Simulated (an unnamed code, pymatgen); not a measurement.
# Indexing a powder pattern

A single-phase powder gives the lines below with neutrons of λ = 1.5402 Å. Its formula is TiRuS2. Its calculated density is 5.04 g/cm³.

The pattern is calculated, not measured: kinematic powder neutron diffraction, constant wavelength, bound coherent scattering lengths of natural elements, Lorentz factor 1/(sin² θ cos θ), nuclear scattering alone (pymatgen; isotropic B of 0.42 Å² (Ru), 0.72 Å² (Ti) and 0.55 Å² (S)). In this Laue class inequivalent planes fall at the same angle; a line is named by one strong member, which may differ between radiations. Listed are lines of intensity 2 or more between 0° and 90°.

```
2θ (°)      I
11.494  100.0
32.042    8.9
32.757    6.7
34.966    2.1
37.422   49.5
42.209   20.6
44.987    4.9
51.168    9.2
54.532    4.0
56.656    7.8
58.021   26.4
60.093    6.8
61.752   13.3
66.588    2.4
68.336    3.9
69.888   16.2
73.120    7.9
75.111    2.1
76.775    2.3
78.120    6.2
79.821    4.6
82.535    2.1
87.233   23.4
88.685    7.8
```

**Task.** Index the lines, give the cell and say what the absences tell of the space group.

A cell with hexagonal axes accounts for every line: 1/d² = 4(h² + hk + k²)/(3a²) + l²/c². Least squares over the listed lines gives 4/(3a²) = 0.126556 and 1/c² = 0.001879 Å⁻².

| 2θ (°) | 1/d² obs | hkl | 1/d² calc |
| --- | --- | --- | --- |
| 11.494 | 0.01691 | 003 | 0.01691 |
| 32.042 | 0.12844 | 101 | 0.12843 |
| 32.757 | 0.13407 | 012 | 0.13407 |
| 34.966 | 0.15218 | 009 | 0.15218 |
| 37.422 | 0.17352 | 015 | 0.17353 |
| 42.209 | 0.21861 | 107 | 0.21862 |
| 44.987 | 0.24680 | 018 | 0.24680 |
| 51.168 | 0.31444 | 1 0 10 | 0.31444 |
| 54.532 | 0.35389 | 0 1 11 | 0.35389 |
| 56.656 | 0.37967 | 110 | 0.37967 |
| 58.021 | 0.39658 | 113 | 0.39658 |
| 60.093 | 0.42273 | 0 0 15 | 0.42273 |
| 61.752 | 0.44407 | 1 0 13 | 0.44407 |
| 66.588 | 0.50810 | 021 | 0.50810 |

(The table shows the first 14 lines; the rest index alike.) Cell: a = 3.2458 Å, c = 23.0707 Å; volume 210.5 Å³.

All indices obey -h+k+l=3n, so the lattice is rhombohedrally centred (R). The space group sets no further condition on zones or rows. Absences alone leave R3, R-3, R32, R3m and R-3m; intensities must choose among them.

Z = ρV/(1.6605 M) = 5.04 × 210.5/(1.6605 × 213.07) = 3.00, so Z = 3.

Structure used (TiRuS2, R-3m (no. 166)):

| site | atom | x | y | z |
| --- | --- | --- | --- | --- |
| 3b | Ru | 2/3 | 1/3 | 5/6 |
| 3a | Ti | 0 | 0 | 0 |
| 6c | S | 1/3 | 2/3 | 0.7690 |

The structure is made up (other elements in a known structure type) and was relaxed with DFT (PBE) in that symmetry; it need not be stable.

Run times and hardware (TiRuS2), all on 4 threads of Arm Neoverse V1, shared host:

| program | run | level | atoms | k-mesh | cutoff | wall time |
| --- | --- | --- | --- | --- | --- | --- |
| pymatgen | neutron powder pattern | – | – | – | – | 1.6 s |
| unnamed code | cell relaxation | PBE | 4 | 9×9×9 | 420 eV | 20 s |

[Logs are printed without paths, hosts, clocks, repeated set-up lines and the standing remarks that a program may print on its own settings, such as how far it seeks lower states.]

[A formula made up here can match a known compound.]
